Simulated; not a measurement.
# Mo(100) film, 3 layers, step: surface scattering

How does Mo(100) film, 3 layers, step scatter electrons that run along the film?

Calculated with an electronic-structure code; plane-wave DFT, PBE, PAW files; relaxation of the atoms about the surface defect; PAW set soft_1, in the first sound run; inputs show where later runs differ.

## 1. The starting structure

The cell holds 40 atoms: 40 Mo. Cell: a = 15.720 Å, b = 3.147 Å, c = 37.764 Å, α = 90.0°, β = 90.0°, γ = 90.0°. It derives from Mo. Vacuum lies along a. The structure's axis is c.

## 2. Relaxing about the defect

The neighbours of the defect are let go while the lead's layers stay on their sites, since a lead must repeat to 0.01 Å.

Input file input.yaml:

```yaml
crystal:
  lattice:
    - [15.7205, 0.0, 0.0]
    - [0.0, 3.147, 0.0]
    - [0.0, 0.0, 37.764]
  atoms:
    - { symbol: Mo, position: [0.2862504373, 0.0, 0.0] }
    - { symbol: Mo, position: [0.3863426736, 0.5, 0.0416666667] }
    - { symbol: Mo, position: [0.4864349098, 0.0, 0.0] }
    - { symbol: Mo, position: [0.2862504373, 0.0, 0.0833333333] }
    - { symbol: Mo, position: [0.3863426736, 0.5, 0.125] }
    - { symbol: Mo, position: [0.4864349098, 0.0, 0.0833333333] }
    - { symbol: Mo, position: [0.2862504373, 0.0, 0.1666666667] }
    - { symbol: Mo, position: [0.3863426736, 0.5, 0.2083333333] }
    - { symbol: Mo, position: [0.4864349098, 0.0, 0.1666666667] }
    - { symbol: Mo, position: [0.2862504373, 0.0, 0.25] }
    - { symbol: Mo, position: [0.3863426736, 0.5, 0.2916666667] }
    - { symbol: Mo, position: [0.4864349098, 0.0, 0.25] }
    - { symbol: Mo, position: [0.2862504373, 0.0, 0.3333333333] }
    - { symbol: Mo, position: [0.3863426736, 0.5, 0.375] }
    - { symbol: Mo, position: [0.4864349098, 0.0, 0.3333333333] }
    - { symbol: Mo, position: [0.2862504373, 0.0, 0.4166666667] }
    - { symbol: Mo, position: [0.3863426736, 0.5, 0.4583333333] }
    - { symbol: Mo, position: [0.4864349098, 0.0, 0.4166666667] }
    - { symbol: Mo, position: [0.2862504373, 0.0, 0.5] }
    - { symbol: Mo, position: [0.3863426736, 0.5, 0.5416666667] }
    - { symbol: Mo, position: [0.4864349098, 0.0, 0.5] }
    - { symbol: Mo, position: [0.2862504373, 0.0, 0.5833333333] }
    - { symbol: Mo, position: [0.3863426736, 0.5, 0.625] }
    - { symbol: Mo, position: [0.4864349098, 0.0, 0.5833333333] }
    - { symbol: Mo, position: [0.2862504373, 0.0, 0.6666666667] }
    - { symbol: Mo, position: [0.3863426736, 0.5, 0.7083333333] }
    - { symbol: Mo, position: [0.4864349098, 0.0, 0.6666666667] }
    - { symbol: Mo, position: [0.2862504373, 0.0, 0.75] }
    - { symbol: Mo, position: [0.3863426736, 0.5, 0.7916666667] }
    - { symbol: Mo, position: [0.4864349098, 0.0, 0.75] }
    - { symbol: Mo, position: [0.2862504373, 0.0, 0.8333333333] }
    - { symbol: Mo, position: [0.3863426736, 0.5, 0.875] }
    - { symbol: Mo, position: [0.4864349098, 0.0, 0.8333333333] }
    - { symbol: Mo, position: [0.2862504373, 0.0, 0.9166666667] }
    - { symbol: Mo, position: [0.3863426736, 0.5, 0.9583333333] }
    - { symbol: Mo, position: [0.4864349098, 0.0, 0.9166666667] }
    - { symbol: Mo, position: [0.5865271461, 0.5, 0.375] }
    - { symbol: Mo, position: [0.5865271461, 0.5, 0.4583333333] }
    - { symbol: Mo, position: [0.5865271461, 0.5, 0.5416666667] }
    - { symbol: Mo, position: [0.5865271461, 0.5, 0.625] }
kpoints:
  mp_grid: { grid: [1, 7, 1] }
hamiltonian:
  xc: pbe
  pseudopotentials: { kind: paw, paw: { folder: soft_1 } }
scf:
  occupations: { method: fermi_dirac, width: 0.1 }
relax:
  f_tol: 0.03
  max_steps: 40
  constraints:
    - { sites: [0, 1, 2, 3, 4, 5, 6, 7, 8, 9, 10, 11, 12, 15, 18, 21, 24, 25, 27, 28, 29, 30, 31, 32, 33, 34, 35] }
```

Command:

```bash
> dft run input.yaml --threads 8 --pin off --max-ram 15360MiB --backend cpu --events-out ev --progress --plain --runs-dir out
```

Numbers of over 12 decimals in the logs are rounded to 6 here.

The program printed:

```text
Engine: dft, x86_64-unknown-linux-gnu
Pseudopotentials: kind: paw
Pseudopotential: Mo, paw, valence charge 14, recommended cutoff 420 eV (normal), soft_1/Mo.paw
Functional definition: PBE
  parameter kappa = 0.804
  parameter beta = 0.066725
  exchange = pbe_x(kappa = kappa, mu = beta*pi^2/3)
  correlation = pbe_c(beta = beta)
Crystal: 40 atoms, lattice volume = 1868.276 Å³
Basis set: ecut = 420 eV, 36609 PW (Γ), exchange–correlation on 216×48×512 points (8 copies of the dense FFT grid, shifted against one another)
Bands: 336, of which v1, the nominal top of the filled ones, is band 280 counted from 1 (279 counted from 0)
Symmetry: 4 space group operations
Space group: Pmm2 (ITA 25), of the structure as read, at distance tolerance 1.2e-4 Å
k-points: 4 of 7
Non-local potential: Mo, projectors of the file, l = 0: 3, l = 1: 2, l = 2: 2, l = 3: 1
PAW form: soft (Blöchl's): semilocal exchange-correlation on the pseudo side does not see the compensation charge
PAW one-centre angular grid: Mo, 590 points (default); XC on 64 Gauss nodes
Initial density: superposition of atomic densities (neutral atoms: chi_scale 0, normalization atom)
Initial wavefunctions: pseudopotential atomic-orbital guess
Functional: x = pbe(κ = 0.804, μ = 0.219515), c = pbe(β = 0.066725)
SCF iter   1: F=—  HF=-198232.807347 eV  |F-HF|=—  |Δ(HF+E_count)|=         —  Δρ=6.37e-2  dr2=3.60e2  ethr=3.10e-3  ⟨swp⟩=10.0  Hψ=6121  notcnv=0
preconditioner: auto → LDOS  [metal: Δε(μ)=0.004 eV  Ē_g=3.892 eV  σ=0.100 eV  W_gap=0.01  n_scr=330 (ndim 8)  ℏωp=13.3 eV  f_vac=0.516  D(μ)=53.41/eV (n_scr^D=354)  β→1.0]
SCF iter   2: F=—  HF=-198210.830454 eV  |F-HF|=—  |Δ(HF+E_count)|=    2.20e1  Δρ=5.10e-2  dr2=2.27e2  ethr=3.10e-3  ⟨swp⟩=5.2  Hψ=3805  notcnv=0
SCF iter   3: F=—  HF=-198191.407702 eV  |F-HF|=—  |Δ(HF+E_count)|=    1.94e1  Δρ=1.02e-2  dr2=1.11e1  ethr=3.10e-3  ⟨swp⟩=4.0  Hψ=3489  notcnv=0
SCF iter   4: F=—  HF=-198190.787651 eV  |F-HF|=—  |Δ(HF+E_count)|=   6.20e-1  Δρ=3.41e-3  dr2=3.47e-1  ethr=1.98e-3  ⟨swp⟩=2.0  Hψ=1804  notcnv=0
SCF iter   5: F=—  HF=-198190.716408 eV  |F-HF|=—  |Δ(HF+E_count)|=   7.12e-2  Δρ=1.21e-3  dr2=6.43e-2  ethr=6.20e-5  ⟨swp⟩=3.8  Hψ=3272  notcnv=0
SCF iter   6: F=—  HF=-198190.721418 eV  |F-HF|=—  |Δ(HF+E_count)|=   5.01e-3  Δρ=5.89e-4  dr2=1.30e-2  ethr=1.15e-5  ⟨swp⟩=2.0  Hψ=1929  notcnv=0
SCF iter   7: F=—  HF=-198190.725058 eV  |F-HF|=—  |Δ(HF+E_count)|=   3.64e-3  Δρ=1.68e-4  dr2=2.88e-3  ethr=2.32e-6  ⟨swp⟩=2.5  Hψ=1855  notcnv=0
SCF iter   8: F=—  HF=-198190.725217 eV  |F-HF|=—  |Δ(HF+E_count)|=   1.60e-4  Δρ=9.93e-5  dr2=4.96e-4  ethr=5.13e-7  ⟨swp⟩=2.2  Hψ=1894  notcnv=0
SCF iter   9: F=—  HF=-198190.725211 eV  |F-HF|=—  |Δ(HF+E_count)|=   6.06e-6  Δρ=3.14e-5  dr2=6.47e-5  ethr=8.86e-8  ⟨swp⟩=2.8  Hψ=2049  notcnv=0
SCF iter  10: F=-198190.725212 eV  HF=-198190.725213 eV  |F-HF|=6.33e-7  |Δ(HF+E_count)|=   1.89e-6  Δρ=1.10e-5  dr2=5.95e-6  ethr=4.02e-9  ⟨swp⟩=5.0  Hψ=4141  notcnv=0
SCF 1 converged in 10 iterations: F = -198190.725212 eV  dr2 = 5.95e-6
  greatest PAW one-centre occupation: 0.999 electrons in one spin orbital (limit 2), on the Mo atom at site 28 (counted from 0), in its partial waves of l = 0
relax step   1: F+E_penalty+E_count = -198190.72521234 eV  Δ(F+E_penalty+E_count) = +0.000e0 eV  max|allowed force component| = 1.936e0 eV/Å  Δτ_max = 0.0000 Å  (10 SCF iters, dr2 threshold 2.25e-5 eV, accepted)
Initial density: handed on by an earlier stage of this run
Initial wavefunctions: those handed on with the density
iter 1 solved again at ethr=1.40e-3 eV; its pass at ethr=3.10e-3 eV (dr2=7.83e0 eV) is discarded
SCF iter   1: F=—  HF=-198192.187128 eV  |F-HF|=—  |Δ(HF+E_count)|=         —  Δρ=8.63e-3  dr2=1.02e1  ethr=1.40e-3  ⟨swp⟩=1.2  Hψ=4380  notcnv=0
preconditioner: auto → LDOS  [metal: Δε(μ)=0.022 eV  Ē_g=3.216 eV  σ=0.100 eV  W_gap=0.05  n_scr=330 (ndim 8)  ℏωp=13.3 eV  f_vac=0.527  D(μ)=56.90/eV (n_scr^D=404)  β→1.0]
SCF iter   2: F=—  HF=-198192.132476 eV  |F-HF|=—  |Δ(HF+E_count)|=   5.47e-2  Δρ=5.15e-3  dr2=1.52e0  ethr=1.40e-3  ⟨swp⟩=3.0  Hψ=1926  notcnv=0
SCF iter   3: F=—  HF=-198192.061746 eV  |F-HF|=—  |Δ(HF+E_count)|=   7.07e-2  Δρ=2.62e-3  dr2=3.42e-1  ethr=2.71e-4  ⟨swp⟩=2.0  Hψ=2096  notcnv=0
SCF iter   4: F=—  HF=-198192.038054 eV  |F-HF|=—  |Δ(HF+E_count)|=   2.37e-2  Δρ=2.76e-4  dr2=2.88e-3  ethr=6.11e-5  ⟨swp⟩=2.5  Hψ=1907  notcnv=0
SCF iter   5: F=—  HF=-198192.040878 eV  |F-HF|=—  |Δ(HF+E_count)|=   2.82e-3  Δρ=1.54e-4  dr2=9.78e-4  ethr=5.14e-7  ⟨swp⟩=3.2  Hψ=2537  notcnv=0
SCF iter   6: F=—  HF=-198192.040979 eV  |F-HF|=—  |Δ(HF+E_count)|=   1.01e-4  Δρ=4.85e-5  dr2=1.14e-4  ethr=1.75e-7  ⟨swp⟩=2.2  Hψ=1963  notcnv=0
SCF iter   7: F=-198192.040987 eV  HF=-198192.040988 eV  |F-HF|=1.41e-6  |Δ(HF+E_count)|=   9.37e-6  Δρ=1.28e-5  dr2=6.33e-6  ethr=1.79e-8  ⟨swp⟩=3.2  Hψ=4771  notcnv=0
SCF 2 converged in 7 iterations: F = -198192.040987 eV  dr2 = 6.33e-6
  greatest PAW one-centre occupation: 0.999 electrons in one spin orbital (limit 2), on the Mo atom at site 31 (counted from 0), in its partial waves of l = 0
relax step   2: F+E_penalty+E_count = -198192.04098678 eV  Δ(F+E_penalty+E_count) = -1.316e0 eV  max|allowed force component| = 7.152e-1 eV/Å  Δτ_max = 0.1932 Å  (7 SCF iters, dr2 threshold 1.00e-4 eV, accepted)
SCF iter   1: F=—  HF=-198193.267810 eV  |F-HF|=—  |Δ(HF+E_count)|=         —  Δρ=1.56e-2  dr2=2.65e1  ethr=3.10e-3  ⟨swp⟩=5.5  Hψ=3241  notcnv=0
preconditioner: auto → LDOS  [metal: Δε(μ)=0.015 eV  Ē_g=3.286 eV  σ=0.100 eV  W_gap=0.04  n_scr=330 (ndim 8)  ℏωp=13.3 eV  f_vac=0.533  D(μ)=57.91/eV (n_scr^D=416)  β→1.0]
SCF iter   2: F=—  HF=-198192.533209 eV  |F-HF|=—  |Δ(HF+E_count)|=   7.35e-1  Δρ=6.06e-3  dr2=1.66e0  ethr=3.10e-3  ⟨swp⟩=2.0  Hψ=1714  notcnv=0
SCF iter   3: F=—  HF=-198192.458717 eV  |F-HF|=—  |Δ(HF+E_count)|=   7.45e-2  Δρ=3.27e-3  dr2=5.24e-1  ethr=2.97e-4  ⟨swp⟩=4.0  Hψ=2136  notcnv=0
SCF iter   4: F=—  HF=-198192.419337 eV  |F-HF|=—  |Δ(HF+E_count)|=   3.94e-2  Δρ=5.07e-4  dr2=7.03e-3  ethr=9.36e-5  ⟨swp⟩=2.2  Hψ=2023  notcnv=0
SCF iter   5: F=—  HF=-198192.420890 eV  |F-HF|=—  |Δ(HF+E_count)|=   1.55e-3  Δρ=2.42e-4  dr2=2.76e-3  ethr=1.26e-6  ⟨swp⟩=3.0  Hψ=2717  notcnv=0
SCF iter   6: F=—  HF=-198192.421000 eV  |F-HF|=—  |Δ(HF+E_count)|=   1.10e-4  Δρ=7.71e-5  dr2=2.70e-4  ethr=4.93e-7  ⟨swp⟩=2.2  Hψ=1839  notcnv=0
SCF iter   7: F=—  HF=-198192.421036 eV  |F-HF|=—  |Δ(HF+E_count)|=   3.54e-5  Δρ=3.06e-5  dr2=5.70e-5  ethr=4.82e-8  ⟨swp⟩=2.5  Hψ=2093  notcnv=0
[...]
relax step   4: F+E_penalty+E_count = -198192.44992094 eV  Δ(F+E_penalty+E_count) = -2.889e-2 eV  max|allowed force component| = 9.795e-2 eV/Å  Δτ_max = 0.0451 Å  (7 SCF iters, dr2 threshold 1.52e-5 eV, accepted)
[...]
relax step   5: F+E_penalty+E_count = -198192.45206557 eV  Δ(F+E_penalty+E_count) = -2.145e-3 eV  max|allowed force component| = 4.953e-2 eV/Å  Δτ_max = 0.0209 Å  (8 SCF iters, accepted)
SCF iter   1: F=—  HF=-198192.451109 eV  |F-HF|=—  |Δ(HF+E_count)|=         —  Δρ=5.71e-4  dr2=1.81e-2  ethr=7.64e-5  ⟨swp⟩=2.0  Hψ=1825  notcnv=0
preconditioner: auto → LDOS  [metal: Δε(μ)=0.022 eV  Ē_g=3.258 eV  σ=0.100 eV  W_gap=0.06  n_scr=330 (ndim 8)  ℏωp=13.3 eV  f_vac=0.531  D(μ)=57.48/eV (n_scr^D=412)  β→1.0]
SCF iter   2: F=—  HF=-198192.450731 eV  |F-HF|=—  |Δ(HF+E_count)|=   3.78e-4  Δρ=3.46e-4  dr2=6.75e-3  ethr=3.22e-6  ⟨swp⟩=2.0  Hψ=1987  notcnv=0
SCF iter   3: F=—  HF=-198192.450346 eV  |F-HF|=—  |Δ(HF+E_count)|=   3.85e-4  Δρ=1.23e-4  dr2=9.33e-4  ethr=1.21e-6  ⟨swp⟩=2.0  Hψ=1878  notcnv=0
SCF iter   4: F=—  HF=-198192.450286 eV  |F-HF|=—  |Δ(HF+E_count)|=   6.02e-5  Δρ=1.95e-5  dr2=1.47e-5  ethr=1.67e-7  ⟨swp⟩=2.2  Hψ=1961  notcnv=0
SCF iter   5: F=—  HF=-198192.453132 eV  |F-HF|=—  |Δ(HF+E_count)|=   2.85e-3  Δρ=8.70e-6  dr2=3.86e-6  ethr=2.63e-9  ⟨swp⟩=3.2  Hψ=2886  notcnv=0
SCF iter   6: F=—  HF=-198192.453133 eV  |F-HF|=—  |Δ(HF+E_count)|=   4.22e-7  Δρ=3.38e-6  dr2=4.50e-7  ethr=6.89e-10  ⟨swp⟩=2.0  Hψ=1878  notcnv=0
SCF iter   7: F=-198192.453133 eV  HF=-198192.453133 eV  |F-HF|=2.65e-8  |Δ(HF+E_count)|=   3.09e-7  Δρ=1.12e-6  dr2=6.23e-8  ethr=1.79e-11  ⟨swp⟩=5.2  Hψ=4691  notcnv=0
SCF 6 converged in 7 iterations: F = -198192.453133 eV  dr2 = 6.23e-8
relax step   6: F+E_penalty+E_count = -198192.45313304 eV  Δ(F+E_penalty+E_count) = -1.067e-3 eV  max|allowed force component| = 2.045e-2 eV/Å  Δτ_max = 0.0117 Å  (7 SCF iters, accepted)
SCF converged after 7 iterations
Free energy (F): -198192.453133 eV
Harris-Foulkes:  -198192.453133 eV  (|F-HF|=2.65e-8)
Internal energy: -198190.582071 eV  (E = F + TS)
E sigma→0 (E₀):  -198191.517602 eV
Entropy (-TS):   -1.871062 eV (-46.777 meV/atom)
Fermi energy:    4.516708 eV
--- Per-component energies (eV) ---
  E_band       = -11272.068992
  E_kinetic    = 16793.638661
  E_local      = -330995.719282  (includes V_loc(G=0)·N_el)
  E_nonlocal   = 5994.014223
  E_hartree    = 156017.873863
  E_xc         = -6975.406875
  E_vxc        = -8687.843876  (∫ρ·V_xc dr)
  E_paw        = -128488.112608  (= ΣΔE_a)
  E_vpaw       = -6411.867234  (= ΣTr[D̂ρ^β])
  E_aug_tail   = 0.001936  (compensation charges beyond the density's cutoff)
  E_ewald      = 89463.128010
  E_smearing   = -1.871062  (= −TS)
  E_closure    = 0.000000  (closes the sum)
  Σ components = -198192.453133   (vs F -198192.453133, Δ=0.00e0)
--- Forces (eV/Å), atoms counted from 1 ---
  atom   1  Mo     1.30749980     0.00000000     0.00000000
  atom   2  Mo     0.00113378    -0.00000000    -0.00433615
  atom   3  Mo    -1.29400124     0.00000000     0.00000000
  atom   4  Mo     1.31573807     0.00000000     0.00372628
  atom   5  Mo     0.00600793     0.00000000    -0.02079061
  atom   6  Mo    -1.33180753     0.00000000     0.03550820
  atom   7  Mo     1.32652461     0.00000000    -0.02565870
  atom   8  Mo     0.04767913     0.00000000     0.03482340
  atom   9  Mo    -1.33104451     0.00000000    -0.07357880
  atom  10  Mo     1.45618309     0.00000000    -0.04986464
  atom  11  Mo    -0.77890589    -0.00000000    -0.88663376
  atom  12  Mo    -1.40535198     0.00000000    -0.06777382
  atom  13  Mo     0.82926254     0.00000000    -0.52923711
  atom  14  Mo     0.02044991     0.00000000     0.00508175
  atom  15  Mo     0.00570663    -0.00000000     0.00268557
  atom  16  Mo    -0.07827303     0.00000000     0.04841200
  atom  17  Mo    -0.00327041     0.00000000     0.00527907
  atom  18  Mo     0.00068969     0.00000000     0.01243225
  atom  19  Mo    -0.15088787     0.00000000     0.00000000
  atom  20  Mo    -0.00327041     0.00000000    -0.00527907
  atom  21  Mo    -0.00289194     0.00000000     0.00000000
  atom  22  Mo    -0.07827303     0.00000000    -0.04841200
  atom  23  Mo     0.02044991     0.00000000    -0.00508175
  atom  24  Mo     0.00068969     0.00000000    -0.01243225
  atom  25  Mo     0.82926254     0.00000000     0.52923711
  atom  26  Mo    -0.77890589    -0.00000000     0.88663376
  atom  27  Mo     0.00570663     0.00000000    -0.00268557
  atom  28  Mo     1.45618309     0.00000000     0.04986464
  atom  29  Mo     0.04767913     0.00000000    -0.03482340
  atom  30  Mo    -1.40535198     0.00000000     0.06777382
  atom  31  Mo     1.32652461     0.00000000     0.02565870
  atom  32  Mo     0.00600793    -0.00000000     0.02079061
  atom  33  Mo    -1.33104451     0.00000000     0.07357880
  atom  34  Mo     1.31573807     0.00000000    -0.00372628
  atom  35  Mo     0.00113378    -0.00000000     0.00433615
  atom  36  Mo    -1.33180753    -0.00000000    -0.03550820
  atom  37  Mo    -0.01263137     0.00000000    -0.00405181
  atom  38  Mo     0.00204814     0.00000000    -0.00539425
  atom  39  Mo     0.00204814     0.00000000     0.00539425
  atom  40  Mo    -0.01263137     0.00000000     0.00405181
  max |Σ_I F_I| component: 3.64e-6 eV/Å
--- Relaxed structure (6 steps of the walk, 6 accepted, 0 SCFs on fresh bases) ---
  F+E_penalty+E_count = -198192.45313304 eV   max|allowed force component| = 2.045e-2 eV/Å
  atoms:
    - { symbol: Mo, position: [0.2862504373, 0.0, 0.0] }
    - { symbol: Mo, position: [0.3863426736, 0.5, 0.0416666667] }
    - { symbol: Mo, position: [0.4864349098, 0.0, 0.0] }
    - { symbol: Mo, position: [0.2862504373, 0.0, 0.0833333333] }
    - { symbol: Mo, position: [0.3863426736, 0.5, 0.125] }
    - { symbol: Mo, position: [0.4864349098, 0.0, 0.0833333333] }
    - { symbol: Mo, position: [0.2862504373, 0.0, 0.166667] }
    - { symbol: Mo, position: [0.3863426736, 0.5, 0.2083333333] }
    - { symbol: Mo, position: [0.4864349098, 0.0, 0.166667] }
    - { symbol: Mo, position: [0.2862504373, 0.0, 0.25] }
    - { symbol: Mo, position: [0.3863426736, 0.5, 0.2916666667] }
    - { symbol: Mo, position: [0.4864349098, 0.0, 0.25] }
    - { symbol: Mo, position: [0.2862504373, 0.0, 0.3333333333] }
    - { symbol: Mo, position: [0.373282, 0.5, 0.373999] }
    - { symbol: Mo, position: [0.484441, 0.0, 0.333886] }
    - { symbol: Mo, position: [0.2862504373, 0.0, 0.4166666667] }
    - { symbol: Mo, position: [0.371544, 0.5, 0.458061] }
    - { symbol: Mo, position: [0.481161, 0, 0.416805] }
    - { symbol: Mo, position: [0.2862504373, 0.0, 0.5] }
    - { symbol: Mo, position: [0.371544, 0.5, 0.541939] }
    - { symbol: Mo, position: [0.481140, 0.0, 0.5] }
    - { symbol: Mo, position: [0.2862504373, 0.0, 0.5833333333] }
    - { symbol: Mo, position: [0.373282, 0.5, 0.626001] }
    - { symbol: Mo, position: [0.481161, 0.0, 0.583195] }
    - { symbol: Mo, position: [0.2862504373, 0.0, 0.6666666667] }
    - { symbol: Mo, position: [0.3863426736, 0.5, 0.7083333333] }
    - { symbol: Mo, position: [0.484441, 0, 0.666114] }
    - { symbol: Mo, position: [0.2862504373, 0.0, 0.75] }
    - { symbol: Mo, position: [0.3863426736, 0.5, 0.7916666667] }
    - { symbol: Mo, position: [0.4864349098, 0.0, 0.75] }
    - { symbol: Mo, position: [0.2862504373, 0.0, 0.8333333333] }
    - { symbol: Mo, position: [0.3863426736, 0.5, 0.875] }
    - { symbol: Mo, position: [0.4864349098, 0.0, 0.8333333333] }
    - { symbol: Mo, position: [0.2862504373, 0.0, 0.9166666667] }
    - { symbol: Mo, position: [0.3863426736, 0.5, 0.9583333333] }
    - { symbol: Mo, position: [0.4864349098, 0.0, 0.9166666667] }
    - { symbol: Mo, position: [0.565273, 0.5, 0.373347] }
    - { symbol: Mo, position: [0.566731, 0.5, 0.458173] }
    - { symbol: Mo, position: [0.566731, 0.5, 0.541827] }
    - { symbol: Mo, position: [0.565273, 0.5, 0.626653] }
```

The job ended after 5 min (8 threads of Intel Xeon at 2.70GHz, shared host; peak memory 9.3 GiB; 35 min of CPU time).

Relaxation path:

```
step  energy less that of the first step (eV)  largest force component (eV/Å)
   1                                   0.0000                          1.9356
   2                                  -1.3158                          0.7152
   3                                  -1.6958                          0.3333
   4                                  -1.7247                          0.0980
   5                                  -1.7269                          0.0495
   6                                  -1.7279                          0.0204
```

Forces are held to the 4 operations that the run works with; a distortion that breaks them can't arise in this run.

The atoms that moved most (Å):

```
atom      dx     dy      dz  length
Mo40  -0.334  0.000   0.062   0.340
Mo37  -0.334  0.000  -0.062   0.340
Mo38  -0.311  0.000  -0.006   0.311
Mo39  -0.311  0.000   0.006   0.311
Mo20  -0.233  0.000   0.010   0.233
Mo17  -0.233  0.000  -0.010   0.233
Mo23  -0.205  0.000   0.038   0.209
Mo14  -0.205  0.000  -0.038   0.209
```

Numbers from this step:

| Property | Result |
| --- | --- |
| free energy | -198192.4531 eV |
| energy at zero smearing | -198191.5176 eV |
| Fermi energy | 4.517 eV |

The largest force component on a free atom ends at 0.020 eV/Å, under the tolerance of 0.03, after 6 steps.

[end of part 1 of 2]

[Logs are printed without paths, hosts, clocks, repeated set-up lines and the standing remarks that a program may print on its own settings, such as how far it seeks lower states.]

[Hosts, paths, dates, database ids (printed as entryN), source tags and the programs' standing remarks are cut or masked in the printed files.]
